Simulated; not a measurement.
# The 2H-VSe2 bilayer (2H stacking) between two gates, part 3 of 3

Aim: screening and gap of the neutral 2H-VSe2 bilayer (2H stacking) between oppositely charged gates.

Plane-wave DFT, PBEsol-D3(BJ), built-in PAW.

So far. Step 5 (Gated layer, displacement field -1.81 V/nm): Of the bands kept, 4 cross the Fermi level on this path, both spins counted.

## 6. Gated layer, displacement field 3.62 V/nm

The input, input.yaml:

```yaml
crystal:
  lattice:
    - [3.2263891689, 0.0, 0.0]
    - [-1.6131945845, 2.7941349828, 0.0]
    - [0.0, 0.0, 49.3033179836]
  atoms:
    - { symbol: Se, position: [0.3333333333, 0.6666666667, 0.4066663426], spin: -0.02 }
    - { symbol: V, position: [0.0, 0.0, 0.4392100172], spin: 0.66 }
    - { symbol: Se, position: [0.3333333333, 0.6666666667, 0.4713108989], spin: -0.02 }
    - { symbol: Se, position: [0.0, 0.0, 0.5286891011], spin: -0.02 }
    - { symbol: V, position: [0.3333333333, 0.6666666667, 0.5607899828], spin: 0.66 }
    - { symbol: Se, position: [0.0, 0.0, 0.5933336574], spin: -0.02 }
  periodic: [true, true, false]
  symmetry: { detect: true }
magnetization:
  spin_polarized: true
kpoints:
  mp_grid: { grid: [24, 24, 1] }
  band_path:
    path: [[0, 0, 0], [0.5, 0, 0], [0.33333333, 0.33333333, 0], [0, 0, 0]]
    npoints: 16
hamiltonian:
  xc: pbesol
  dispersion: d3bj
scf:
  occupations: { method: fermi_dirac, width: 0.05 }
  convergence: { dr2_threshold: 1.0e-10 }
output:
  forces: true
  eigenvalues: true
  write_potential: true
  write_density: true
  volumetric_format: npy
external_charges:
  - { charge: 0, barrier: 10, axis: 3, height: 31.753, sigma: 0.25 }
  - { charge: -0.01803, axis: 3, height: 33.253, sigma: 0.33 }
  - { charge: 0, barrier: 10, axis: 3, height: 17.55, sigma: 0.25 }
  - { charge: 0.01803, axis: 3, height: 16.05, sigma: 0.33 }
```

Run with:

```bash
> dft run input.yaml --threads 4 --pin off --max-ram 12288MiB --backend cpu --events-out ev --progress --plain --runs-dir out
```

Numbers of over 12 decimals in the logs are rounded to 6 here.

Output:

```text
[...]
Crystal: 6 atoms, lattice volume = 444.468 Å³
Basis set: ecut = 420 eV, 8841 PW (Γ), exchange–correlation on 48×48×720 points (8 copies of the dense FFT grid, shifted against one another)
Bands: 55, of which v1, the nominal top of the filled ones, is band 45 counted from 1 (44 counted from 0)
Symmetry: 6 space group operations
k-points: 61 of 576 (time reversal used)
[...]
k-point 0 ↑: bands = [... 41 lower, -5.8616, -5.8175, -5.8175, -5.3802, -4.6213, -2.3278, -2.3278, -2.1948, ... 6 higher]
  k-point 1 ↑: bands = [... 41 lower, -5.8521, -5.8399, -5.8108, -5.3801, -4.6535, -2.4133, -2.3408, -2.3046, ... 6 higher]
  k-point 2 ↑: bands = [... 41 lower, -5.9501, -5.8977, -5.7608, -5.3851, -4.7598, -2.6125, -2.5752, -2.5314, ... 6 higher]
  k-point 60 ↓: bands = [... 41 lower, -8.0534, -6.6005, -6.5507, -4.5218, -4.3878, -3.3467, -3.3205, -3.0677, ... 6 higher]
[key lines of the parts left out:]
SCF converged after 20 iterations
Magnetization: 1.5622 μB (45.7811 up, 44.2189 down)
Free energy (F): -27473.680432 eV
Fermi energy:    -5.203037 eV
```

Elapsed: 3.9 min, on 4 threads of Arm Neoverse V1, shared host; peak memory 3.1 GiB.

Deep bands are left out, so band numbers here count from the lowest band kept and differ from the log's. The electronic bands at the labelled points (eV, zero at the Fermi level; # counts the bands kept):

```csv
point,up #11,up #12,up #13,up #14,down #11,down #12,down #13,down #14
Γ,-0.61,-0.61,-0.18,0.58,-0.33,-0.33,0.52,1.17
halfway,-1.08,-0.91,-0.52,-0.45,-0.82,-0.75,0.12,0.23
M,-0.78,-0.69,-0.63,-0.48,-0.63,-0.41,-0.23,-0.02
halfway,-1.55,-1.40,-0.20,-0.05,-1.40,-1.28,0.38,0.55
K,-1.54,-1.50,0.04,0.17,-1.40,-1.35,0.68,0.82
halfway,-0.97,-0.79,-0.41,-0.40,-0.90,-0.70,0.23,0.27
Γ,-0.61,-0.61,-0.18,0.58,-0.33,-0.33,0.52,1.17
```

There is no gap.

Of the bands kept, 4 cross the Fermi level on this path, both spins counted.

## 7. Gated layer, displacement field -3.62 V/nm

Edit input.yaml of step 6 so:

```diff
@@ -30,2 +30,3 @@
   eigenvalues: true
+  dos: { projected: true, e_range: [-3, 3], de: 0.01 }
   write_potential: true
@@ -33,6 +34,7 @@
   volumetric_format: npy
+  elf: true
 external_charges:
   - { charge: 0, barrier: 10, axis: 3, height: 31.753, sigma: 0.25 }
-  - { charge: -0.01803, axis: 3, height: 33.253, sigma: 0.33 }
+  - { charge: 0.01803, axis: 3, height: 33.253, sigma: 0.33 }
   - { charge: 0, barrier: 10, axis: 3, height: 17.55, sigma: 0.25 }
-  - { charge: 0.01803, axis: 3, height: 16.05, sigma: 0.33 }
+  - { charge: -0.01803, axis: 3, height: 16.05, sigma: 0.33 }
```

Output:

```text
[...]
Crystal: 6 atoms, lattice volume = 444.468 Å³
Basis set: ecut = 420 eV, 8841 PW (Γ), exchange–correlation on 48×48×720 points (8 copies of the dense FFT grid, shifted against one another)
Bands: 55, of which v1, the nominal top of the filled ones, is band 45 counted from 1 (44 counted from 0)
Symmetry: 6 space group operations
k-points: 61 of 576 (time reversal used)
[...]
k-point 0 ↑: bands = [... 41 lower, -5.8617, -5.8176, -5.8176, -5.3803, -4.6214, -2.3279, -2.3279, -2.1949, ... 6 higher]
  k-point 1 ↑: bands = [... 41 lower, -5.8522, -5.8400, -5.8109, -5.3802, -4.6536, -2.4134, -2.3409, -2.3047, ... 6 higher]
  k-point 2 ↑: bands = [... 41 lower, -5.9502, -5.8978, -5.7609, -5.3852, -4.7599, -2.6126, -2.5753, -2.5315, ... 6 higher]
  k-point 60 ↓: bands = [... 41 lower, -8.0535, -6.6006, -6.5508, -4.5219, -4.3879, -3.3468, -3.3206, -3.0678, ... 6 higher]
[key lines of the parts left out:]
SCF converged after 21 iterations
Magnetization: 1.5622 μB (45.7811 up, 44.2189 down)
Free energy (F): -27473.680425 eV
Fermi energy:    -5.203136 eV
```

It took 4.1 min on 4 threads; peak memory 3.1 GiB.

The density of states has structure finer than the step of the table below, so its rows give means over 0.2 eV, whole bins alone (the curve runs from -3 to 1.99 eV). Peaks (eV: height): total -1.54: 11.0, -1.47: 9.89, -1.39: 14.2, -1.12: 9.76, 1.50: 9.27, 1.65: 14.5, 1.98: 12.2; up -1.60: 6.00, -1.54: 8.92, -1.39: 6.83, -0.41: 5.82, 1.30: 6.43, 1.50: 9.27, 1.65: 14.5; down -1.47: 4.88, -1.39: 7.33, -1.27: 6.29, -1.12: 6.24, -1.03: 4.94, 0.26: 4.54, 1.98: 9.35.

Table of density of states by energy, zero at the Fermi level; means over each step; values in states/eV a cell:

```csv
energy (eV),total,up,down
-2.8,4.42,2.25,2.18
-2.6,4.41,2.26,2.15
-2.4,4.34,2.20,2.14
-2.2,4.36,2.42,1.94
-2.0,4.36,2.05,2.31
-1.8,3.64,1.74,1.90
-1.6,5.78,3.88,1.90
-1.4,9.60,5.59,4.01
-1.2,8.56,3.66,4.89
-1.0,6.72,2.76,3.96
-0.8,4.81,1.96,2.85
-0.6,4.36,2.61,1.75
-0.4,5.05,3.96,1.10
-0.2,3.21,2.80,0.414
0.0,2.55,1.15,1.40
0.2,3.59,0.290,3.30
0.4,2.96,0.171,2.79
0.6,1.54,0.0696,1.47
0.8,0.394,0,0.394
1.0,0.403,0.239,0.165
1.2,2.97,2.92,0.0509
1.4,4.14,4.14,0
1.6,5.59,5.59,0.00142
1.8,4.37,3.16,1.21
```

There is no gap.

## 8. Gated layer, displacement field 5.43 V/nm

Edit input.yaml of step 7 so:

```diff
@@ -37,4 +37,4 @@
   - { charge: 0, barrier: 10, axis: 3, height: 31.753, sigma: 0.25 }
-  - { charge: 0.01803, axis: 3, height: 33.253, sigma: 0.33 }
+  - { charge: -0.027045, axis: 3, height: 33.253, sigma: 0.33 }
   - { charge: 0, barrier: 10, axis: 3, height: 17.55, sigma: 0.25 }
-  - { charge: -0.01803, axis: 3, height: 16.05, sigma: 0.33 }
+  - { charge: 0.027045, axis: 3, height: 16.05, sigma: 0.33 }
```

Output:

```text
[...]
Crystal: 6 atoms, lattice volume = 444.468 Å³
Basis set: ecut = 420 eV, 8841 PW (Γ), exchange–correlation on 48×48×720 points (8 copies of the dense FFT grid, shifted against one another)
Bands: 55, of which v1, the nominal top of the filled ones, is band 45 counted from 1 (44 counted from 0)
Symmetry: 6 space group operations
k-points: 61 of 576 (time reversal used)
[...]
k-point 0 ↑: bands = [... 41 lower, -5.8678, -5.8201, -5.8201, -5.3830, -4.6255, -2.3327, -2.3327, -2.2045, ... 6 higher]
  k-point 1 ↑: bands = [... 41 lower, -5.8547, -5.8478, -5.8123, -5.3827, -4.6577, -2.4184, -2.3453, -2.3152, ... 6 higher]
  k-point 2 ↑: bands = [... 41 lower, -5.9527, -5.9037, -5.7651, -5.3874, -4.7640, -2.6224, -2.5836, -2.5281, ... 6 higher]
  k-point 60 ↓: bands = [... 41 lower, -8.0510, -6.6172, -6.5426, -4.5281, -4.3915, -3.3583, -3.3191, -3.0733, ... 6 higher]
[key lines of the parts left out:]
SCF converged after 20 iterations
Magnetization: 1.5606 μB (45.7803 up, 44.2197 down)
Free energy (F): -27473.657722 eV
Fermi energy:    -5.207718 eV
```

Wall time 4 min (4 threads); peak memory 3.1 GiB; 16 min of CPU time.

Running mean over a fixed 2.6 Å (it still follows the layers) of the planar mean; beyond a gate it holds the 10 eV model barrier. Electron's electrostatic potential energy less the Fermi level against z:

```csv
z (Å),electron's electrostatic potential energy less the Fermi level (eV)
4,13.6
5,13.6
6,13.6
7,13.6
8,13.6
9,13.6
10,13.6
11,13.6
12,13.6
13,13.6
14,13.6
15,13.6
16,13.7
17,11.2
18,7.16
19,0.887
20,-3.24
21,-6.53
22,-6.70
23,-4.77
24,-0.985
25,-0.645
26,-3.34
27,-6.61
28,-6.63
29,-4.59
30,-0.0813
31,6.18
32,12.0
33,16.1
34,16.8
35,16.8
36,16.8
37,16.8
38,16.8
39,16.8
40,16.8
41,16.8
42,16.8
43,16.8
44,16.8
45,16.8
```

There is no gap.

## 9. The series together

This step: plane-wave DFT, PBEsol-D3(BJ), built-in PAW; response to a displacement field between two gates.

The potential behind each gate is read from every run and counted from the uncharged case.

This step gave:

```yaml
electrostatic_distance_between_the_gates: 5.941 Å
geometric_distance_between_the_gates: 17.20 Å
```

Electron's potential behind the upper gate less behind the lower, less the value without field. The step of the electron's potential energy between the gates by displacement field D/eps0:

```csv
displacement field D/eps0 (V/nm),step of the electron's potential energy between the gates (eV)
-3.62,-2.15
-1.81,-1.08
0.00,0
1.81,1.08
3.62,2.15
5.43,3.23
```

The total moment stays at 1.56 μB for displacement field D/eps0 from -3.62 to 5.43 V/nm.

By hand: 5.43 V/nm over the 17.20 Å between the sheets would give 9.34 V in vacuum; the run has 3.23 V, as over 5.94 Å.

## 10. Varying the input: scf.algorithm = "direct_min"

This step: plane-wave DFT, PBEsol-D3(BJ), built-in PAW.

A run with a changed input: it repeats the earlier run at 1.81 V/nm with scf.algorithm to direct_min.

Edit input.yaml of step 8 so:

```diff
@@ -27,2 +27,3 @@
   convergence: { dr2_threshold: 1.0e-10 }
+  algorithm: direct_min
 output:
@@ -30,3 +31,2 @@
   eigenvalues: true
-  dos: { projected: true, e_range: [-3, 3], de: 0.01 }
   write_potential: true
@@ -34,7 +34,6 @@
   volumetric_format: npy
-  elf: true
 external_charges:
   - { charge: 0, barrier: 10, axis: 3, height: 31.753, sigma: 0.25 }
-  - { charge: -0.027045, axis: 3, height: 33.253, sigma: 0.33 }
+  - { charge: -0.009015, axis: 3, height: 33.253, sigma: 0.33 }
   - { charge: 0, barrier: 10, axis: 3, height: 17.55, sigma: 0.25 }
-  - { charge: 0.027045, axis: 3, height: 16.05, sigma: 0.33 }
+  - { charge: 0.009015, axis: 3, height: 16.05, sigma: 0.33 }
```

Output:

```text
[...]
Crystal: 6 atoms, lattice volume = 444.468 Å³
Basis set: ecut = 420 eV, 8841 PW (Γ), exchange–correlation on 48×48×720 points (8 copies of the dense FFT grid, shifted against one another)
Bands: 55, of which v1, the nominal top of the filled ones, is band 45 counted from 1 (44 counted from 0)
Symmetry: 6 space group operations
k-points: 61 of 576 (time reversal used)
[...]
Starting moments: Σ|m| = 1.4 μB on 6 of 6 sites
[...]
SCF iter   7: F=—  HF=-27473.694053 eV  |F-HF|=—  |Δ(HF+E_count)|=   3.60e-4  Δρ=4.68e-5 (↑4.51e-5 ↓4.68e-5)  dr2=3.41e-5  dr2_m=7.12e-6  M=1.557 μB ∫|m|=1.822 μB  ethr=2.88e-8  ⟨swp⟩=4.4  Hψ=32658  notcnv=0  defer=2
eigensolver tolerance schedule calibrated: the retry pair's looser diagonalisation under-reported the residual by θ = 0.24 (0.11/decade); ethr = c·dr2/N_el runs at the constant in force after the calibration composes with the one it found (an armed cap, an earlier calibration), c = 8.4e-2
SCF iter   8: F=—  HF=-27473.694058 eV  |F-HF|=—  |Δ(HF+E_count)|=   5.19e-6  Δρ=4.12e-6 (↑4.12e-6 ↓3.86e-6)  dr2=3.60e-6  dr2_m=6.18e-9  M=1.563 μB ∫|m|=1.834 μB  ethr=2.88e-8  ⟨swp⟩=3.0  Hψ=13031  notcnv=0  defer=1
[...]
SCF iter  19: F=-27473.694058 eV  HF=-27473.694058 eV  |F-HF|=1.20e-10  |Δ(HF+E_count)|=  5.46e-11  Δρ=5.43e-8 (↑4.62e-8 ↓5.43e-8)  dr2=1.14e-11  dr2_m=9.33e-12  M=1.563 μB ∫|m|=1.834 μB  ethr=1.71e-12 (applied; sched 1.00e-12)  ⟨swp⟩=2.8  Hψ=12717  notcnv=0
SCF 1 converged in 19 iterations: F = -27473.694058 eV  dr2 = 1.14e-11
  Residual-converged pass: ⟨swp⟩=8.6  Hψ=33346  notcnv=0  max |occ|·‖R‖ = 1.0e-8 eV (tolerance 1.0e-8 eV)  dr2=1.53e-11  dr2_m=1.14e-11  dr2_onsite=1.31e-11  max |Δocc| = 1.0e-9
[...]
SCF converged after 19 iterations
Magnetization: 1.5631 μB (45.7816 up, 44.2184 down)
Absolute magnetization: 1.8290 μB (∫|ρ↑−ρ↓|, with the PAW one-centre terms)
[...]
Per-site moments (μB) at R_I (Å): [(-0.019663, 1.014139), (0.657960, 1.008285), (-0.023117, 1.008285), (-0.023961, 1.008285), (0.664845, 1.008285), (-0.019064, 1.014139)]
Free energy (F): -27473.694058 eV
[...]
Internal energy: -27473.672003 eV  (E = F + TS)
E sigma→0 (E₀):  -27473.683030 eV
Entropy (-TS):   -0.022056 eV (-3.676 meV/atom)
Fermi energy:    -5.200242 eV
[...]
--- Forces (eV/Å), atoms and charges each counted from 1 ---
  atom   1  Se     0.00000000    -0.00000000     0.12733041
  atom   2  V     -0.00000000     0.00000000     0.01336550
  atom   3  Se     0.00000000    -0.00000000    -0.00040360
  atom   4  Se    -0.00000000     0.00000000    -0.01565634
  atom   5  V     -0.00000000    -0.00000000    -0.00095410
  atom   6  Se     0.00000000     0.00000000    -0.11304032
  external charge   1     0.00000000     0.00000000     0.12760715
  external charge   2     0.00000000     0.00000000    -0.00081687
  external charge   3     0.00000000     0.00000000    -0.13824608
  external charge   4     0.00000000     0.00000000     0.00081411
  max |Σ_I F_I| component, the external charges' with the atoms': 1.39e-7 eV/Å
--- Band table (eV; the first three rows and the last of 122) ---
  k-point 0 ↑: bands = [... 41 lower, -5.8578, -5.8160, -5.8160, -5.3785, -4.6188, -2.3248, -2.3248, -2.1886, ... 6 higher]
  k-point 1 ↑: bands = [... 41 lower, -5.8506, -5.8347, -5.8103, -5.3785, -4.6510, -2.4102, -2.3380, -2.2976, ... 6 higher]
  k-point 2 ↑: bands = [... 41 lower, -5.9485, -5.8941, -5.7583, -5.3838, -4.7573, -2.6066, -2.5685, -2.5351, ... 6 higher]
  k-point 60 ↓: bands = [... 41 lower, -8.0575, -6.5855, -6.5606, -4.5180, -4.3856, -3.3372, -3.3240, -3.0644, ... 6 higher]
```

Elapsed: 9.8 min, on 4 threads; peak memory 4.9 GiB.

This step gave:

| Quantity | Value |
| --- | --- |
| energy at zero smearing | -27473.6830 eV |
| total moment | 1.563 μB |
| site moments | -0.01966, 0.6580, -0.02312, -0.02396, 0.6648, -0.01906 μB |
| potential beyond the upper barrier and gate, less the barrier, from the Fermi level | 5.738 eV |

Deep bands are left out, so band numbers here count from the lowest band kept and differ from the log's. The electronic bands at the labelled points (eV, zero at the Fermi level; # counts the bands kept):

```csv
point,up #11,up #12,up #13,up #14,down #11,down #12,down #13,down #14
Γ,-0.62,-0.62,-0.18,0.58,-0.33,-0.33,0.52,1.17
halfway,-1.08,-0.91,-0.52,-0.45,-0.83,-0.75,0.13,0.23
M,-0.78,-0.69,-0.63,-0.48,-0.63,-0.41,-0.23,-0.03
halfway,-1.54,-1.40,-0.20,-0.05,-1.40,-1.29,0.38,0.55
K,-1.53,-1.51,0.04,0.17,-1.39,-1.36,0.68,0.81
halfway,-0.96,-0.80,-0.41,-0.40,-0.90,-0.70,0.23,0.27
Γ,-0.62,-0.62,-0.18,0.58,-0.33,-0.33,0.52,1.17
```

Force by atom:

```csv
atom,x (eV/Å),y (eV/Å),z (eV/Å),size
Se1,0.000,0.000,0.127,0.127
V2,0.000,0.000,0.013,0.013
Se3,0.000,0.000,0.000,0.000
Se4,0.000,0.000,-0.016,0.016
V5,0.000,0.000,-0.001,0.001
Se6,0.000,0.000,-0.113,0.113
```

```csv
quantity,this run,earlier run,difference
total moment (μB),1.563,1.563,-7.3e-6
"potential beyond the upper barrier and gate, less the barrier, from the Fermi level (eV)",5.738,5.738,0
```

Nothing in the table moves by 0.01 in its unit. The run took 19 SCF cycles against 20.

Of the bands kept, 4 cross the Fermi level on this path, both spins counted.

## 11. Varying the input

Another changed input: it repeats the earlier run at 1.81 V/nm with basis.ecutwfc to 300 eV and basis.xc_grid to 3.

Edit input.yaml of step 10 so:

```diff
@@ -27,3 +27,2 @@
   convergence: { dr2_threshold: 1.0e-10 }
-  algorithm: direct_min
 output:
@@ -39 +38,4 @@
   - { charge: 0.009015, axis: 3, height: 16.05, sigma: 0.33 }
+basis:
+  ecutwfc: "300 eV"
+  xc_grid: 3
```

Output:

```text
Warning: basis.ecutwfc = 300 eV is below the records' recommended 420 eV, and the density's cutoff is lower with it unless basis.ecutrho_ratio is high enough to keep the records' density cutoff: compare with a run at a higher cutoff
[...]
Crystal: 6 atoms, lattice volume = 444.468 Å³
Basis set: ecut = 300 eV, 5293 PW (Γ), exchange–correlation on 60×60×864 points (27 copies of the dense FFT grid, shifted against one another)
Bands: 55, of which v1, the nominal top of the filled ones, is band 45 counted from 1 (44 counted from 0)
Symmetry: 6 space group operations
k-points: 61 of 576 (time reversal used)
[...]
Starting moments: Σ|m| = 1.4 μB on 6 of 6 sites
[...]
SCF iter   1: F=—  HF=-27471.539713 eV  |F-HF|=—  |Δ(HF+E_count)|=         —  Δρ=1.58e-2 (↑1.58e-2 ↓9.42e-3)  dr2=3.73e0  dr2_m=2.25e-1  M=0.508 μB ∫|m|=0.573 μB  β_m=0.30  ethr=3.10e-3  ⟨swp⟩=18.3  Hψ=45360  notcnv=0
[...]
SCF iter  21: F=-27473.193948 eV  HF=-27473.193948 eV  |F-HF|=2.33e-10  |Δ(HF+E_count)|=  7.31e-10  Δρ=6.29e-9 (↑5.27e-9 ↓6.29e-9)  dr2=8.04e-13  dr2_m=2.68e-14  M=1.562 μB ∫|m|=1.836 μB  ethr=1.00e-12  ⟨swp⟩=22.7  Hψ=63974  notcnv=0
SCF 1 converged in 21 iterations: F = -27473.193948 eV  dr2 = 8.04e-13
[...]
SCF converged after 21 iterations
Magnetization: 1.5623 μB (45.7811 up, 44.2189 down)
Absolute magnetization: 1.8312 μB (∫|ρ↑−ρ↓|, with the PAW one-centre terms)
[...]
Per-site moments (μB) at R_I (Å): [(-0.019805, 1.014139), (0.658561, 1.008285), (-0.023336, 1.008285), (-0.024201, 1.008285), (0.665811, 1.008285), (-0.019209, 1.014139)]
Free energy (F): -27473.193948 eV
[...]
Internal energy: -27473.171768 eV  (E = F + TS)
E sigma→0 (E₀):  -27473.182858 eV
Entropy (-TS):   -0.022180 eV (-3.697 meV/atom)
Fermi energy:    -5.218440 eV
[...]
--- Forces (eV/Å), atoms and charges each counted from 1 ---
  atom   1  Se    -0.00000000    -0.00000000     0.13280847
  atom   2  V      0.00000000     0.00000000     0.02300437
  atom   3  Se    -0.00000000    -0.00000000    -0.00863240
  atom   4  Se     0.00000000     0.00000000    -0.00759894
  atom   5  V     -0.00000000    -0.00000000    -0.00996554
  atom   6  Se     0.00000000     0.00000000    -0.11896190
  external charge   1     0.00000000     0.00000000     0.12755811
  external charge   2     0.00000000     0.00000000    -0.00082775
  external charge   3     0.00000000     0.00000000    -0.13818753
  external charge   4     0.00000000     0.00000000     0.00080328
  max |Σ_I F_I| component, the external charges' with the atoms': 1.65e-7 eV/Å
--- Band table (eV; the first three rows and the last of 122) ---
  k-point 0 ↑: bands = [... 41 lower, -5.8723, -5.8337, -5.8337, -5.3975, -4.6388, -2.3383, -2.3383, -2.2028, ... 6 higher]
  k-point 1 ↑: bands = [... 41 lower, -5.8666, -5.8514, -5.8241, -5.3972, -4.6703, -2.4238, -2.3518, -2.3118, ... 6 higher]
  k-point 2 ↑: bands = [... 41 lower, -5.9654, -5.9079, -5.7708, -5.4027, -4.7762, -2.6194, -2.5828, -2.5521, ... 6 higher]
  k-point 60 ↓: bands = [... 41 lower, -8.0649, -6.5999, -6.5750, -4.5344, -4.4032, -3.3561, -3.3428, -3.0762, ... 6 higher]
```

Elapsed: 2.4 min, on 4 threads; peak memory 2 GiB; 9.7 min of CPU time.

```csv
quantity,this run,earlier run,difference
total moment (μB),1.562,1.563,-8.5e-4
"potential beyond the upper barrier and gate, less the barrier, from the Fermi level (eV)",5.753,5.738,0.015
```

What moves beyond 0.01 in its unit (for the dipole 0.5 % and 5e-5 e·Å): potential beyond the upper barrier and gate, less the barrier, from the Fermi level (+0.0148 eV).

The change shows in the results, which are not taken further.

## 12. Results

```json
{
  "gap with uncharged gates": "none",
  "electrostatic distance between the gates": "5.94 Å",
  "geometric distance between the gates": "17.2 Å",
  "gap at 5.43 V/nm": "none"
}
```

In words: The stack has no gap, with or without a field of 5.4 V/nm. The layers screen the field: the voltage is that of a vacuum gap 11.3 Å narrower than the real distance. The gates are charged sheets behind model barriers, not atoms. Gaps are the smaller of those on the path and on the mesh; band edges between these points would make them smaller still. The magnetic order is the one reached from the typed start; other orders were not compared. Spin-orbit coupling is left out. With this functional, D3(BJ) tends to leave the relaxed cell short of measured lattice constants, by some per cent.

[Logs are printed without paths, hosts, clocks, repeated set-up lines and the standing remarks that a program may print on its own settings, such as how far it seeks lower states.]

[Hosts, paths, dates, database ids (printed as entryN), source tags and the programs' standing remarks are cut or masked in the printed files.]

[Maps of the electrostatic potential energy from the program leave out the sawtooth potential of an applied field or a dipole correction, so their vacuum need not be flat; planar profiles and work functions include it.]

[The density of states shown here was stored with 400 of the rows of the run's finer table, so its peaks can read low, often by over a quarter, or be missed, and its means over a window can be off by a tenth or more.]
